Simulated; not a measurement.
# Ir(100) / 4 layers LiF / Rh(100): current against voltage, part 2 of 2

How does Ir(100) / 4 layers LiF / Rh(100) conduct as the bias rises, and where does the voltage fall?

unnamed code; plane-wave DFT, PBE+D3(BJ), PAW files; relaxation of a short slab with its lowest layers held; PAW set soft_1 (the session's first sound run).

So far. Step 2 (Relaxation of a short slab): The largest force component on a free atom ends at 0.013 eV/Å, under the tolerance of 0.03, after 13 steps.

## 3. Current against voltage

Bulk layers are now laid under and over the relaxed middle, so that the leads repeat exactly. The density is solved on a 7×7 mesh with one point along the slab's normal, since vacuum closes the cell; the transmission takes a finer 20×20 mesh, because tunnelling weighs small parts of the zone. The current is taken at 300 K, and the energy step of 0.036 eV resolves that Fermi function; the density is filled with the wider smearing of 0.1 eV, which the coarser mesh needs. The outer part of each lead acts as a reservoir. Both signs of the bias are run because the two electrodes differ.

This step: plane-wave DFT, PBE, PAW files; density and current solved under bias between two reservoirs (Landauer), middle relaxed in a short slab, bulk layers laid on; PAW set soft_1.

System of this step: Ir(100) / 4 layers LiF / Rh(100). The cell holds 34 atoms: 13 Ir, 4 F, 4 Li and 13 Rh. Cell: a = 2.715 Å, b = 2.715 Å, c = 71.112 Å, α = 90.0°, β = 90.0°, γ = 90.0°. It derives from LiF and Ir and Rh. Regions: left lead, 13 atoms (13 Ir); barrier, 8 atoms (4 F and 4 Li); right lead, 13 atoms (13 Rh). Vacuum lies along c.

input.yaml reads:

```yaml
crystal:
  lattice:
    - [2.7148657757, 0.0, 0.0]
    - [0.0, 2.7148657757, 0.0]
    - [0.0, 0.0, 71.1121998811]
  atoms:
    - { symbol: Ir, position: [0.0, 0.0, 0.0984359929] }
    - { symbol: Ir, position: [0.5, 0.5, 0.1254313608] }
    - { symbol: Ir, position: [0.0, 0.0, 0.1524267287] }
    - { symbol: Ir, position: [0.5, 0.5, 0.1794220966] }
    - { symbol: Ir, position: [0.0, 0.0, 0.2064174646] }
    - { symbol: Ir, position: [0.5, 0.5, 0.2334128325] }
    - { symbol: Ir, position: [0.0, 0.0, 0.2604082004] }
    - { symbol: Ir, position: [0.5, 0.5, 0.2874035684] }
    - { symbol: Ir, position: [0.0, 0.0, 0.3143989363] }
    - { symbol: Ir, position: [0.5, 0.5, 0.3413943042] }
    - { symbol: Ir, position: [0.0, 0.0, 0.3683896721] }
    - { symbol: Ir, position: [0.5, 0.5, 0.3957122304] }
    - { symbol: Ir, position: [0.0, 0.0, 0.4216320743] }
    - { symbol: F, position: [0.0, 0.0, 0.463023043] }
    - { symbol: Li, position: [0.5, 0.5, 0.4590255578] }
    - { symbol: F, position: [0.5, 0.5, 0.4933186172] }
    - { symbol: Li, position: [0.0, 0.0, 0.4903087883] }
    - { symbol: F, position: [0.0, 0.0, 0.5235950582] }
    - { symbol: Li, position: [0.5, 0.5, 0.520447511] }
    - { symbol: F, position: [0.5, 0.5, 0.5533925099] }
    - { symbol: Li, position: [0.0, 0.0, 0.5509593385] }
    - { symbol: Rh, position: [0.5, 0.5, 0.587130676] }
    - { symbol: Rh, position: [0.0, 0.0, 0.6129581839] }
    - { symbol: Rh, position: [0.5, 0.5, 0.6391950769] }
    - { symbol: Rh, position: [0.0, 0.0, 0.66543197] }
    - { symbol: Rh, position: [0.5, 0.5, 0.691668863] }
    - { symbol: Rh, position: [0.0, 0.0, 0.717905756] }
    - { symbol: Rh, position: [0.5, 0.5, 0.744142649] }
    - { symbol: Rh, position: [0.0, 0.0, 0.770379542] }
    - { symbol: Rh, position: [0.5, 0.5, 0.7966164351] }
    - { symbol: Rh, position: [0.0, 0.0, 0.8228533281] }
    - { symbol: Rh, position: [0.5, 0.5, 0.8490902211] }
    - { symbol: Rh, position: [0.0, 0.0, 0.8753271141] }
    - { symbol: Rh, position: [0.5, 0.5, 0.9015640071] }
kpoints:
  mp_grid: { grid: [7, 7, 1] }
hamiltonian:
  xc: pbe
  pseudopotentials: { kind: paw, paw: { folder: soft_1 } }
scf:
  occupations: { method: fermi_dirac, width: 0.1 }
  max_iter: 80
output:
  current_voltage:
    leads: [[4, 6], [28, 30]]
    bias: [0.5, -0.5, 1.0, -1.0]
    kmesh: [20, 20]
    de: 0.036
    electrode_ends: [12, 21]
  write_potential: true
  write_density: true
  volumetric_format: npy
  elf: true
```

Started as:

```console
dft run input.yaml --threads 4 --pin off --max-ram 15360MiB --backend cpu --events-out ev --progress --plain --runs-dir out
```

Numbers of over 12 decimals in the logs are rounded to 6 here.

Log:

```text
[...]
Crystal: 34 atoms, lattice volume = 524.132 Å³
Basis set: ecut = 420 eV, 10449 PW (Γ)
Bands: 290, of which v1, the nominal top of the filled ones, is band 241 counted from 1 (240 counted from 0)
Symmetry: 8 space group operations
[...]
k-points: 10 of 49
[...]
SCF iter   1: F=—  HF=-242489.693416 eV  |F-HF|=—  |Δ(HF+E_count)|=         —  Δρ=1.00e-1  dr2=2.57e3  ethr=3.10e-3  ⟨swp⟩=6.5  Hψ=10737  notcnv=0  defer=45
[...]
SCF iter  13: F=-242477.391222 eV  HF=-242477.391222 eV  |F-HF|=1.67e-8  |Δ(HF+E_count)|=   1.43e-8  Δρ=1.14e-6  dr2=2.21e-8  ethr=2.07e-11  ⟨swp⟩=13.8  Hψ=9879  notcnv=0
SCF 1 converged in 13 iterations: F = -242477.391222 eV  dr2 = 2.21e-8
[...]
bias +0 V, iteration  1: dr2 1.32e-1 eV, mean Fermi level 16.3228 eV
bias +0 V, iteration  2: dr2 4.64e-3 eV, mean Fermi level 16.3274 eV
bias +0 V, iteration  3: dr2 5.07e-4 eV, mean Fermi level 16.3250 eV
bias +0 V, iteration  4: dr2 1.46e-5 eV, mean Fermi level 16.3255 eV
bias +0 V, iteration  5: dr2 2.21e-6 eV, mean Fermi level 16.3258 eV
bias +0 V, iteration  6: dr2 2.56e-7 eV, mean Fermi level 16.3258 eV
bias +0 V, iteration  7: dr2 3.40e-8 eV, mean Fermi level 16.3258 eV
bias +0.5 V, iteration  1: dr2 1.29e3 eV, mean Fermi level 16.3693 eV
bias +0.5 V, iteration  2: dr2 1.95e2 eV, mean Fermi level 16.3526 eV
bias +0.5 V, iteration  3: dr2 8.47e0 eV, mean Fermi level 16.3262 eV
bias +0.5 V, iteration  4: dr2 1.82e-1 eV, mean Fermi level 16.3235 eV
bias +0.5 V, iteration  5: dr2 3.76e-3 eV, mean Fermi level 16.3229 eV
bias +0.5 V, iteration  6: dr2 2.48e-4 eV, mean Fermi level 16.3226 eV
bias +0.5 V, iteration  7: dr2 9.47e-5 eV, mean Fermi level 16.3227 eV
bias +0.5 V, iteration  8: dr2 2.31e-5 eV, mean Fermi level 16.3226 eV
bias +0.5 V, iteration  9: dr2 4.12e-6 eV, mean Fermi level 16.3226 eV
bias +0.5 V, iteration 10: dr2 3.24e-7 eV, mean Fermi level 16.3226 eV
bias +0.5 V, iteration 11: dr2 9.13e-8 eV, mean Fermi level 16.3226 eV
bias -0.5 V, iteration  1: dr2 8.58e-3 eV, mean Fermi level 16.3282 eV
bias -0.5 V, iteration  2: dr2 3.17e-4 eV, mean Fermi level 16.3285 eV
bias -0.5 V, iteration  3: dr2 7.76e-5 eV, mean Fermi level 16.3286 eV
bias -0.5 V, iteration  4: dr2 1.20e-5 eV, mean Fermi level 16.3285 eV
bias -0.5 V, iteration  5: dr2 1.43e-6 eV, mean Fermi level 16.3285 eV
bias -0.5 V, iteration  6: dr2 1.07e-7 eV, mean Fermi level 16.3285 eV
bias -0.5 V, iteration  7: dr2 4.29e-9 eV, mean Fermi level 16.3285 eV
bias +1 V, iteration  1: dr2 5.71e-3 eV, mean Fermi level 16.3204 eV
bias +1 V, iteration  2: dr2 5.45e-3 eV, mean Fermi level 16.3201 eV
bias +1 V, iteration  3: dr2 2.10e-3 eV, mean Fermi level 16.3200 eV
bias +1 V, iteration  4: dr2 6.68e-6 eV, mean Fermi level 16.3200 eV
bias +1 V, iteration  5: dr2 5.84e-6 eV, mean Fermi level 16.3201 eV
bias +1 V, iteration  6: dr2 8.96e-6 eV, mean Fermi level 16.3200 eV
bias +1 V, iteration  7: dr2 2.21e-6 eV, mean Fermi level 16.3200 eV
bias +1 V, iteration  8: dr2 7.30e-8 eV, mean Fermi level 16.3200 eV
bias -1 V, iteration  1: dr2 3.06e-2 eV, mean Fermi level 16.3300 eV
bias -1 V, iteration  2: dr2 1.61e-3 eV, mean Fermi level 16.3304 eV
bias -1 V, iteration  3: dr2 4.26e-4 eV, mean Fermi level 16.3306 eV
bias -1 V, iteration  4: dr2 6.15e-5 eV, mean Fermi level 16.3306 eV
bias -1 V, iteration  5: dr2 7.81e-6 eV, mean Fermi level 16.3306 eV
bias -1 V, iteration  6: dr2 1.74e-6 eV, mean Fermi level 16.3305 eV
bias -1 V, iteration  7: dr2 3.19e-7 eV, mean Fermi level 16.3305 eV
bias -1 V, iteration  8: dr2 8.46e-8 eV, mean Fermi level 16.3305 eV
transmission: 390 of 3894 steps passed
transmission: 781 of 3894 steps passed
[...]
transmission: 3894 of 3894 steps passed
[...]
SCF converged after 13 iterations
Free energy (F): -242477.391222 eV
[...]
Internal energy: -242476.460930 eV  (E = F + TS)
E sigma→0 (E₀):  -242476.926076 eV
Entropy (-TS):   -0.930292 eV (-27.362 meV/atom)
Fermi energy:    16.322398 eV
[...]
--- Band table (eV; the first three rows and the last of 10) ---
  k-point 0: bands = [... 237 lower, 15.9320, 15.9439, 15.9439, 15.9533, 15.9533, 15.9753, 16.0282, 16.0615, ... 45 higher]
  k-point 1: bands = [... 237 lower, 15.5208, 15.5329, 15.5543, 15.5736, 15.6252, 15.8155, 15.8563, 15.8660, ... 45 higher]
  k-point 2: bands = [... 237 lower, 15.7729, 15.8337, 15.8388, 15.8444, 15.8452, 15.8915, 15.9148, 15.9378, ... 45 higher]
  k-point 9: bands = [... 237 lower, 17.0175, 17.0294, 17.2024, 17.3046, 17.3102, 17.3126, 17.3209, 17.3232, ... 45 higher]
--- Current–voltage curve ---
  leads      : [4, 6] from 7.00 to 26.20 and [28, 30] from 43.59 to 64.11 Å, reservoirs outside 19.22 and 51.05
  electrodes : end at 29.98 and 41.75 Å
  density    : 329 bands, filled at a thermal energy of 1.000e-1 eV; current at 300 K
  bias (V)   current (A)   every other point   every other energy   edges, levels   drop (V)   electrons moved   misfit (meV)   iterations
        +0      0.0000e0            0.0000e0             0.0000e0        0.0000e0     +0.000            0.00e0           30.1   7
      +0.5    2.2527e-10          2.4963e-10           2.2112e-10       1.5876e-9     +0.499           2.29e-3           30.6   11
      -0.5   -1.9647e-10         -1.4260e-10          -1.9666e-10      1.1233e-10     -0.497          -2.27e-3           29.1   7
        +1    4.4536e-10          4.1941e-10           4.4865e-10       1.6203e-9     +0.998           4.60e-3           31.0   8
        -1   -3.2060e-10         -2.8252e-10          -3.2027e-10      8.9227e-10     -0.995          -4.52e-3           28.3   8
  At 0 V the conductance is 5.2615e-10 S, 7.1385e9 S/m².
```

The job ended after 44 min (4 threads of Arm Neoverse V1, shared host; peak memory 4.6 GiB).

The column dr2 measures how far the density is from self-consistency, as an energy; F and HF (Harris–Foulkes) agree once it is small.

This step gave:

```
free energy                               : -242477.3912 eV
energy at zero smearing                   : -242476.9261 eV
Fermi energy                              : 16.32 eV
conductance at 0 V                        : 7.14e9 S/m²
conductance at 0 V per cell               : 6.79e-6 G₀
current at 0.5 V                          : 2.25e-10 A
voltage drop at 0.5 V                     : 0.4988 V
current at -0.5 V                         : -1.96e-10 A
voltage drop at -0.5 V                    : -0.4974 V
current at 1 V                            : 4.45e-10 A
voltage drop at 1 V                       : 0.9977 V
current at -1 V                           : -3.21e-10 A
voltage drop at -1 V                      : -0.9951 V
cell area                                 : 7.370 Å²
I/V at the lowest positive bias, per cell : 5.81e-6 G₀
```

Cell area 7.370 Å². The current through one cell, I by bias:

```
bias (V)  current through one cell, I (pA)
  -1.000                              -321
  -0.500                              -196
   0.000                                 0
   0.500                               225
   1.000                               445
```

Curves for up to five of the biases; the window between the two Fermi levels is ±V/2. Table of transmission per spin, zone mean by energy, zero at the mean Fermi level; read off at these points:

```
energy (eV)     0 V   0.5 V  -0.5 V     1 V    -1 V
     -0.792       -       -       -  1.2e-5  3.9e-6
     -0.720       -       -       -  8.0e-6  3.6e-6
     -0.648       -       -       -  6.2e-6  3.1e-6
     -0.612       -       -       -  6.6e-6  3.1e-6
     -0.540       -  1.4e-5  5.3e-6  6.4e-6  2.8e-6
     -0.468       -  1.2e-5  6.8e-6  1.2e-5  3.1e-6
     -0.396       -  8.5e-6  4.6e-6  7.8e-6  4.5e-6
     -0.360       -  9.5e-6  4.6e-6  7.6e-6  4.3e-6
     -0.288  7.9e-6  8.3e-6  4.2e-6  9.2e-6  5.2e-6
     -0.216  7.6e-6  8.6e-6  4.2e-6  8.5e-6  2.5e-5
     -0.144  5.1e-6  7.1e-6  4.5e-6  7.0e-6  5.0e-6
     -0.108  5.3e-6  7.1e-6  9.8e-6  9.5e-6  4.9e-6
     -0.036  4.3e-6  5.7e-6  4.4e-6  6.3e-6  4.5e-6
      0.000  4.8e-6  5.2e-6  5.2e-6  4.8e-6  3.9e-6
      0.036  3.7e-6  4.5e-6  6.1e-6  5.6e-6  4.8e-6
      0.108  4.5e-6  3.2e-6  4.8e-6  3.9e-6  4.6e-6
      0.144  6.6e-6  6.3e-6  5.8e-6  3.9e-6  3.5e-6
      0.216  3.7e-6  3.0e-6  4.3e-6  4.5e-6  3.2e-6
      0.288  3.3e-6  2.4e-6  3.7e-6  2.9e-6  3.0e-6
      0.360       -  2.7e-6  3.0e-6  2.3e-6  3.0e-6
      0.396       -  2.6e-6  2.7e-6  2.3e-6  3.2e-6
      0.468       -  2.2e-6  2.5e-6  2.3e-6  2.6e-6
      0.540       -  2.0e-6  2.0e-6  2.4e-6  2.5e-6
      0.612       -       -       -  2.8e-6  2.4e-6
      0.648       -       -       -  2.6e-6  2.5e-6
      0.720       -       -       -  2.1e-6  2.5e-6
      0.792       -       -       -  2.2e-6  1.9e-6
```

The open channels of the leads at 0 V, zone mean by energy, zero at the Fermi level:

```
energy (eV)  channels left  channels right
     -0.288           1.91            2.07
     -0.252           1.93            2.09
     -0.216           1.93            2.17
     -0.180            1.9            2.12
     -0.144           1.83             2.2
     -0.108           1.82            2.22
     -0.072           1.82            2.15
     -0.036           1.82            2.23
      0.000           1.84            2.24
      0.036           1.86            2.25
      0.072           1.92            2.32
      0.108           1.96            2.33
      0.144           1.92            2.39
      0.180           1.96            2.39
      0.216           2.04            2.44
      0.252           2.16            2.45
      0.288           2.19            2.44
```

The Hartree potential energy less that at 0 V, planar mean by z:

```
z (Å)  0.5 V (eV)  -0.5 V (eV)  1 V (eV)  -1 V (eV)
    0     0.00115       9.4e-4  -0.00161    0.00609
    5       0.225       -0.228     0.450     -0.450
   10       0.247       -0.247     0.494     -0.496
   15       0.247       -0.246     0.494     -0.493
   20       0.247       -0.245     0.494     -0.491
   25       0.247       -0.247     0.494     -0.495
   30       0.247       -0.247     0.494     -0.495
   35      0.0480      -0.0491    0.0958    -0.0996
   40      -0.214        0.214    -0.428      0.426
   45      -0.253        0.253    -0.506      0.505
   50      -0.252        0.253    -0.504      0.505
   55      -0.253        0.253    -0.505      0.505
   60      -0.253        0.253    -0.506      0.505
   65      -0.253        0.254    -0.507      0.508
   70     -0.0500       0.0535    -0.105      0.110
```

Electrostatic potential energy in the ca plane at fractional y = 0.000, with atoms of Ir and F and Li and Rh within 0.2 Å of it. With pseudopotentials it is smooth inside the atoms' cores, unlike the true potential.

Ten even steps from '0' (-54 eV) to '9' (20 eV), each cell a mean:
```
97200169999851003899953489855799953489755799
98522479999973236999987799987899986899877999
99876799999987678999999999999999999999999999
99999999999999999999999999999999999999999999
99988899999998889999999999999999999999999999
99744689999985457999998999988999998999988999
98300269999961014899974589866899964599866899
97200058999840003899953379744799843479744799
```
Columns run along c (16.0 Å, from fractional 0.35 to 0.57 of the cell; values clipped at the 3rd and 97th percentile), rows up along a (2.7 Å). Atoms in or near the plane, at fractional coordinates: Ir at (0.37, 0.00), Ir at (0.42, 0.00), F at (0.46, 0.00), Li at (0.49, 0.00), F at (0.52, 0.00), Li at (0.55, 0.00).

ELF in the ca plane at fractional y = 0.000, with atoms of Ir and F and Li and Rh within 0.2 Å of it. It is the smooth field of the valence electrons, not physical close to the nuclei.

Ten even steps from '0' (0.15 × 1e-1) to '9' (9.47 × 1e-1), each cell a mean:
```
87783078202787872187000122223677522112367763
78862001001578751010000122222465322222245532
35420000000145420000000222222233222222223322
00000000000000000000000222222222222222222222
12210000000022200000000222222222222222222222
67751000000467640000000222222344222222234432
88873044002687861053000122223576422122256652
85684199303775772399200112224777631111367763
```
Columns run along c (16.0 Å, from fractional 0.46 to 0.68 of the cell), rows up along a (2.7 Å). Atoms in or near the plane, at fractional coordinates: F at (0.46, 0.00), Li at (0.49, 0.00), F at (0.52, 0.00), Li at (0.55, 0.00), Rh at (0.61, 0.00), Rh at (0.67, 0.00).

Valence density in the ca plane at fractional y = 0.000, with atoms of Ir and F and Li and Rh within 0.2 Å of it. It is the smooth field of the valence electrons, not physical close to the nuclei.

Ten even steps from '0' (0 e/Å³) to '9' (12 e/Å³), each cell a mean:
```
00000015762000000366400001572001410001661001
00000002321000000133100000110000000000110000
00000000000000000000000000000000000000000000
00000000000000000000000000000000000000000000
00000000000000000000000000000000000000000000
00000001210000000122100000000000000000000000
00000014541000000255300001341000200001431000
10000026863000001477410002893002620002992003
```
Columns run along c (16.0 Å, from fractional 0.33 to 0.55 of the cell), rows up along a (2.7 Å). Atoms in or near the plane, at fractional coordinates: Ir at (0.37, 0.00), Ir at (0.42, 0.00), F at (0.46, 0.00), Li at (0.49, 0.00), F at (0.52, 0.00), Li at (0.55, 0.00).

The biased cycles converged, and the potential of a lead differs from one period to the next by at most 31 meV, within some hundredths of an eV as wanted.

By hand: at 1 V the transmission averages 5.8e-6 per spin between −V/2 and V/2, so I ≈ G0 T V = 7.748×10⁻⁵ S × 5.8e-6 × 1 V = 4.5e-10 A, against 4.5e-10 A from the program's sum.

## 4. Differences of the sweep

This step: plane-wave DFT, PBE, PAW files; density and current solved under bias between two reservoirs (Landauer), differences of the sweep; PAW set soft_1.

The dI/dV by differences by bias:

```
bias (V)  dI/dV by differences (G0 a cell)
  -0.750                            3.2e-6
  -0.250                            5.1e-6
   0.250                            5.8e-6
   0.750                            5.7e-6
```

Rectification, by row:

```
|V| (V)  I(+V) / |I(-V)|
    0.5            1.147
      1            1.389
```

## 5. What came out

* conductance at 0 V: 7.1e9 S/m²
* current density at -1 V: -4.35e9 A/m²
* current density at -0.5 V: -2.67e9 A/m²
* current density at 0.5 V: 3.06e9 A/m²
* current density at 1 V: 6.04e9 A/m²
* voltage drop at 1 V: 0.998 V

The junction passes 6.0e9 A/m² at 1 V and has a conductance of 7.1e9 S/m² at 0 V. With 6.8e-6 G0 per surface cell the junction is in the tunnelling regime. 99.8 % of the bias falls between the cuts in the two leads at 1 V, the rest at the reservoirs. From 0.5 to 1 V in size, I/V changes by a factor of 0.99 on the positive branch (near linear) and 0.82 on the negative one (sublinear). Inside the window of the last bias the transmission varies by a factor of 10, so the current hangs on where the levels lie against the Fermi energies. At ±1 V the current is 1.4 times larger when the lower lead has the higher Fermi level, and the half mesh gives the same sense (1.5). The program's estimate of what unresolved edges and levels may hide is 7.0 times the current at worst; it passes a fifth at 0.5, -0.5, 1 and -1 V, so those currents, and ratios taken from them, are uncertain by as much. On every other k-point the current differs by up to 27 % (at -0.5 V), so the mesh isn't converged. A semilocal functional makes the barrier's gap too small, which is expected to leave the current too high. Spin-orbit coupling is left out, which matters for Ir. The LiF is strained by -4.6 % in plane. Rh(100) is stretched by 0.95 % in plane to fit Ir(100), at its own atomic volume.

[Logs are printed without paths, hosts, clocks, repeated set-up lines and the standing remarks that a program may print on its own settings, such as how far it seeks lower states.]

[Hosts, paths, dates, database ids (printed as entryN), source tags and the programs' standing remarks are cut or masked in the printed files.]
